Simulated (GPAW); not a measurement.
# CrSi2As4 monolayer: dipole along the normal against field, fitted and tested on a withheld row

System: CrSi2As4 monolayer, 4 As, 2 Si and 1 Cr in the cell. Cell as run: a = 3.571, b = 3.571, c = 27.866 Å, angles 90.0, 90.0, 120.0°, 7 atoms. From the study “Screening of a field by CrSi2As4 monolayer”.

Method: GPAW, PAW setups; layer in a repeated cell with vacuum, relaxation of atoms and in-plane cell; induced dipole against applied field (GPAW 26.7.0). Settings shared by all rows: cutoff 400 eV. The runs had no spin polarisation, so a magnetic state, which thin layers of d-metal atoms can have, wasn't tested. The layer's cell and atoms come from the relaxation; spin-orbit coupling and temperature are left out.

Computed values, one withheld:

```tsv
field (V/Å)	dipole along the normal (e·Å)
-0.2	-0.1461
-0.1	-0.0731
-0.05	-0.0365
0	0.0006
0.05	0.0365
0.1	0.0731
0.2	?
0.3	0.2192
```

**Question.** Fit the rows given and predict the dipole along the normal at field = 0.2 V/Å.

**Law.** In a weak field the induced dipole is proportional to the field, so the points should lie on a straight line whose intercept is the permanent dipole. In symbols, p = c0 + c1 F, with dipole along the normal in e·Å.

**Fit.** Least squares on 7 rows: the means are 0.0142857 for F and 0.0105286 for the value; the sums about the means are Sxx = 0.153571 and Sxy = 0.112197. So c1 = Sxy/Sxx = 0.730586 and c0 = 0.0105286 − c1 × 0.0142857 = 9.1628e-5.

```tsv
field (V/Å)	computed	fit	computed − fit
-0.2	-0.1461	-0.14603	-0.00007
-0.1	-0.0731	-0.07297	-0.00013
-0.05	-0.0365	-0.03644	-0.00006
0	0.0006	0.00009	0.00051
0.05	0.0365	0.03662	-0.00012
0.1	0.0731	0.07315	-0.00005
0.3	0.2192	0.21927	-0.00007
```

The slope, 0.731 e Å²/V, is the response of the cell; times 14.40 eV Å it is a polarisability volume α of 10.5 Å³. Over the cell's area of 11.05 Å², 4πα/A = 12 Å, which in a slab model is d (1 − 1/ε).

**Prediction.** At field = 0.2 V/Å the law predicts 0.14621 e·Å. The computed value is 0.1461 e·Å, 0.00011 below the prediction (0.1 % of it). The row lies between fitted rows, so this is an interpolation. The miss is smaller than the rms residual of the fit, 0.00021.

Measured cost of this study's runs, whether or not they are used above (GPAW, whole script, PBE, CrSi2As4, 7 atoms, k-mesh 9×9, cutoff 400 eV): 8 runs, 75 s to 5.8 min each, on 1 thread of Arm Neoverse V1, shared host.

[Logs are printed without paths, hosts, clocks, repeated set-up lines and the standing remarks that a program may print on its own settings, such as how far it seeks lower states.]

[Hosts, paths, dates, database ids (printed as entryN), source tags and the programs' standing remarks are cut or masked in the printed files.]
